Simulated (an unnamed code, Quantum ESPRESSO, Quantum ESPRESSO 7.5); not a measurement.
## Evanescent states of LiBr, rock salt type, lattice constant set to 5.51 Å

Aim: how fast states decay in the gap of LiBr, rock salt type, lattice constant set to 5.51 Å.

Calculated with Quantum ESPRESSO 7.5; plane-wave DFT, PBE, GBRV ultrasoft pseudopotentials (cross-check by the unnamed code with PAW datasets).

The structure was built from a prototype and need not be the compound's stable phase.

## (1) The starting structure

It takes space group Fm-3m (No. 225, cubic). Conventional cell: a = 5.510 Å, b = 5.510 Å, c = 5.510 Å, α = 90.00°, β = 90.00°, γ = 90.00°. Nearest to Li lie 6 Br at 2.75 Å. Nearest to Br lie 6 Li at 2.75 Å. Farther neighbours and most contacts between anions are not listed.

## (2) SCF with pw.x

pwcond needs a cell whose third axis lies along the current and stands perpendicular to the other two.

File scf.in:

```
&control
  prefix = 'scf'
  outdir = './out'
  pseudo_dir = './pseudo'
  calculation = 'scf'
  tprnfor = .true.
/
&system
  ibrav = 0
  nat = 4
  ntyp = 2
  ecutwfc = 40
  ecutrho = 200
  occupations = 'fixed'
  nbnd = 14
/
&electrons
  conv_thr = 1e-09
  mixing_beta = 0.6
  electron_maxstep = 120
/
ATOMIC_SPECIES
  Li  6.9400  li_pbe_v1.4.uspp.F.UPF
  Br  79.9040  br_pbe_v1.4.uspp.F.UPF
CELL_PARAMETERS angstrom
  3.89615836433788 0.00000000000000 0.00000000000000
  0.00000000000000 3.89615836433788 0.00000000000000
  0.00000000000000 0.00000000000000 5.51000000000000
ATOMIC_POSITIONS crystal
  Li  0.000000000000 0.000000000000 0.000000000000
  Br  0.500000000000 0.500000000000 0.000000000000
  Li  0.500000000000 0.500000000000 0.500000000000
  Br  0.000000000000 0.000000000000 0.500000000000
K_POINTS automatic
  6 6 6 0 0 0
```

Started as:

```
$ OMP_NUM_THREADS=1 mpirun -n 2 pw.x -nk 2 -in scf.in > scf.out
```

What it wrote:

```text
Program PWSCF v.7.5 starts
[citation notice left out]

     Parallel version (MPI & OpenMP), running on       2 processor cores
     Number of MPI processes:                 2
     Threads/MPI process:                     1

     MPI processes distributed on     1 nodes
[...]
Current dimensions of program PWSCF are:
     Max number of different atomic species (ntypx) = 10
     Max number of k-points (npk) =  40000
     Max angular momentum in pseudopotentials (lmaxx) =  4
     Found identity + ( -0.5000 -0.5000 -0.5000) symmetry
     This is a supercell, fractional translations are disabled
     Message from routine setup:
     using ibrav=0 with symmetry is DISCOURAGED, use correct ibrav instead

     K-points division:     npool     =       2
     Subspace diagonalization in iterative solution of the eigenvalue problem:
     a serial algorithm will be used

     G-vector sticks info
     --------------------
     sticks:   dense  smooth     PW     G-vecs:    dense   smooth      PW
     Sum         869     681    213                27083    19217    3299

     Using Slab Decomposition

     bravais-lattice index     =            0
     lattice parameter (alat)  =       7.3627  a.u.
     unit-cell volume          =     564.4447 (a.u.)^3
     number of atoms/cell      =            4
     number of atomic types    =            2
     number of electrons       =        20.00
     number of Kohn-Sham states=           14
     kinetic-energy cutoff     =      40.0000  Ry
     charge density cutoff     =     200.0000  Ry
     scf convergence threshold =      1.0E-09
     mixing beta               =       0.6000
     number of iterations used =            8  plain     mixing
     Exchange-correlation=  SLA  PW   PBX  PBC
                           (   1   4   3   4   0   0   0)

     celldm(1)=   7.362672  celldm(2)=   0.000000  celldm(3)=   0.000000
     celldm(4)=   0.000000  celldm(5)=   0.000000  celldm(6)=   0.000000

     crystal axes: (cart. coord. in units of alat)
               a(1) = (   1.000000   0.000000   0.000000 )
               a(2) = (   0.000000   1.000000   0.000000 )
               a(3) = (   0.000000   0.000000   1.414214 )

     reciprocal axes: (cart. coord. in units 2 pi/alat)
               b(1) = (  1.000000  0.000000  0.000000 )
               b(2) = (  0.000000  1.000000  0.000000 )
               b(3) = (  0.000000  0.000000  0.707107 )

     PseudoPot. # 1 for Li read from file:
     ./pseudo/li_pbe_v1.4.uspp.F.UPF
     Pseudo is Ultrasoft, Zval =  3.0
     Generated by new atomic code, or converted to UPF format
     Using radial grid of  751 points,  5 beta functions with:
                l(1) =   0
                l(2) =   0
                l(3) =   0
                l(4) =   1
                l(5) =   1
     Q(r) pseudized with 10 coefficients,  rinner =    1.150   1.150   1.150

     PseudoPot. # 2 for Br read from file:
     ./pseudo/br_pbe_v1.4.uspp.F.UPF
     Pseudo is Ultrasoft + core correction, Zval =  7.0
     Generated by new atomic code, or converted to UPF format
     Using radial grid of  879 points,  6 beta functions with:
                l(1) =   0
                l(2) =   0
                l(3) =   1
                l(4) =   1
                l(5) =   2
                l(6) =   2
     Q(r) pseudized with  8 coefficients,  rinner =    1.100   1.100   1.100
                                                       1.100   1.100

     atomic species   valence    mass     pseudopotential
     Li                3.00     6.94000     Li( 1.00)
     Br                7.00    79.90400     Br( 1.00)

     16 Sym. Ops., with inversion, found

   Cartesian axes

     site n.     atom                  positions (alat units)
         1        Li     tau(   1) = (   0.0000000   0.0000000   0.0000000  )
         2        Br     tau(   2) = (   0.5000000   0.5000000   0.0000000  )
         3        Li     tau(   3) = (   0.5000000   0.5000000   0.7071068  )
         4        Br     tau(   4) = (   0.0000000   0.0000000   0.7071068  )

     number of k points=    40
                       cart. coord. in units 2pi/alat
        k(    1) = (   0.0000000   0.0000000   0.0000000), wk =   0.0092593
        k(    2) = (   0.0000000   0.0000000   0.1178511), wk =   0.0185185
        k(    3) = (   0.0000000   0.0000000   0.2357023), wk =   0.0185185
        k(    4) = (   0.0000000   0.0000000  -0.3535534), wk =   0.0092593
        k(    5) = (   0.0000000   0.1666667   0.0000000), wk =   0.0370370
        k(    6) = (   0.0000000   0.1666667   0.1178511), wk =   0.0740741
        k(    7) = (   0.0000000   0.1666667   0.2357023), wk =   0.0740741
        k(    8) = (   0.0000000   0.1666667  -0.3535534), wk =   0.0370370
        k(    9) = (   0.0000000   0.3333333   0.0000000), wk =   0.0370370
        k(   10) = (   0.0000000   0.3333333   0.1178511), wk =   0.0740741
[...]
k(   40) = (  -0.5000000  -0.5000000  -0.3535534), wk =   0.0092593

     Dense  grid:    27083 G-vectors     FFT dimensions: (  36,  36,  48)

     Smooth grid:    19217 G-vectors     FFT dimensions: (  30,  30,  45)

     Estimated max dynamical RAM per process >      70.85 MB

     Estimated total dynamical RAM >     135.08 MB

     Initial potential from superposition of free atoms

     starting charge      19.0985, renormalised to      20.0000
     Starting wfcs are   18 randomized atomic wfcs

     total cpu time spent up to now is        0.9 secs

     per-process dynamical memory:    32.8 Mb

     Self-consistent Calculation

     iteration #  1     ecut=    40.00 Ry     beta= 0.60
     Davidson diagonalization with overlap
     ethr =  1.00E-02,  avg # of iterations =  3.4

     Threshold (ethr) on eigenvalues was too large:
     Diagonalizing with lowered threshold

     Davidson diagonalization with overlap
     ethr =  1.71E-04,  avg # of iterations =  4.5

     total cpu time spent up to now is        3.2 secs

     total energy              =    -123.09219559 Ry
     estimated scf accuracy    <       0.03612826 Ry

     iteration #  2     ecut=    40.00 Ry     beta= 0.60
[...]
total energy              =    -123.09190552 Ry
     estimated scf accuracy    <       0.00358470 Ry

     iteration #  3     ecut=    40.00 Ry     beta= 0.60
[...]
total energy              =    -123.09260033 Ry
     estimated scf accuracy    <       0.00003559 Ry

     iteration #  4     ecut=    40.00 Ry     beta= 0.60
[...]
c_bands:  1 eigenvalues not converged
     c_bands:  1 eigenvalues not converged
     c_bands:  1 eigenvalues not converged
     c_bands:  1 eigenvalues not converged
[...]
total energy              =    -123.09265029 Ry
     estimated scf accuracy    <       0.00000380 Ry

     iteration #  5     ecut=    40.00 Ry     beta= 0.60
[...]
total energy              =    -123.09265141 Ry
     estimated scf accuracy    <       0.00000022 Ry

     iteration #  6     ecut=    40.00 Ry     beta= 0.60
[...]
total energy              =    -123.09265155 Ry
     estimated scf accuracy    <       0.00000002 Ry

     iteration #  7     ecut=    40.00 Ry     beta= 0.60
[...]
total energy              =    -123.09265156 Ry
     estimated scf accuracy    <          3.7E-09 Ry

     iteration #  8     ecut=    40.00 Ry     beta= 0.60
[...]
End of self-consistent calculation

          k = 0.0000 0.0000 0.0000 (  2429 PWs)   bands (ev):

   -42.4132 -42.4119 -11.4648 -10.8129  -0.9030   0.8258   0.8258   1.9514
     1.9514   1.9514   6.8679   8.1866   9.0792  12.4643

          k = 0.0000 0.0000 0.1179 (  2425 PWs)   bands (ev):

   -42.4131 -42.4119 -11.4269 -10.8636  -0.7382   0.8907   0.8907   1.6962
     1.8628   1.8628   7.2427   8.3232   9.2068  11.9495

          k = 0.0000 0.0000 0.2357 (  2437 PWs)   bands (ev):

   -42.4128 -42.4122 -11.3197 -10.9959  -0.2809   1.0744   1.0744   1.0887
     1.6326   1.6326   8.1856   8.7262   9.5869  11.0447

          k = 0.0000 0.0000-0.3536 (  2396 PWs)   bands (ev):

   -42.4125 -42.4125 -11.1640 -11.1640   0.3721   0.3721   1.3420   1.3420
     1.3420   1.3420   9.0904   9.0904  10.3079  10.3080

          k = 0.0000 0.1667 0.0000 (  2421 PWs)   bands (ev):

   -42.4130 -42.4119 -11.3910 -10.8185  -0.7261   0.4404   0.9543   1.3452
     1.7675   1.9568   7.5053   8.4514   9.8417  11.5973

          k = 0.0000 0.1667 0.1179 (  2422 PWs)   bands (ev):

   -42.4129 -42.4119 -11.3572 -10.8622  -0.6311   0.5690   1.0140   1.0204
     1.8809   1.8809   7.6486   8.5682   9.9280  11.5254

[...]
highest occupied, lowest unoccupied level (ev):     1.9568    6.8679

!    total energy              =    -123.09265156 Ry
     estimated scf accuracy    <          4.3E-11 Ry

     The total energy is the sum of the following terms:
     one-electron contribution =     -17.34629435 Ry
     hartree contribution      =      13.34988783 Ry
     xc contribution           =     -59.22704052 Ry
     ewald contribution        =     -59.86920452 Ry

     convergence has been achieved in   8 iterations

     Forces acting on atoms (cartesian axes, Ry/au):

     atom    1 type  1   force =     0.00000000    0.00000000    0.00000000
     atom    2 type  2   force =     0.00000000    0.00000000    0.00000000
     atom    3 type  1   force =     0.00000000    0.00000000    0.00000000
     atom    4 type  2   force =     0.00000000    0.00000000    0.00000000

     Total force =     0.000000     Total SCF correction =     0.000000

[...]
=------------------------------------------------------------------------------=
   JOB DONE.
=------------------------------------------------------------------------------=
```

The job ended after 13 s (2 MPI ranks of Arm Neoverse V1, shared host; peak memory 0.16 GiB; 26 s of CPU time).

This step gave:

- free energy: -1674.7608 eV
- valence top, on the run's zero: 1.957 eV
- conduction bottom, on the run's zero: 6.868 eV
- gap by band count: 4.911 eV

The run needed 8 iterations to bring the estimated error under 1e-09 Ry.

(Part 1 of 3 ends here.)

[Logs are printed without paths, hosts, clocks, repeated set-up lines and the standing remarks that a program may print on its own settings, such as how far it seeks lower states.]

[Hosts, paths, dates, database ids (printed as entryN), source tags and the programs' standing remarks are cut or masked in the printed files.]

[Maps of the electrostatic potential energy from the unnamed code leave out the sawtooth potential of an applied field or a dipole correction, so their vacuum need not be flat; planar profiles and work functions include it.]
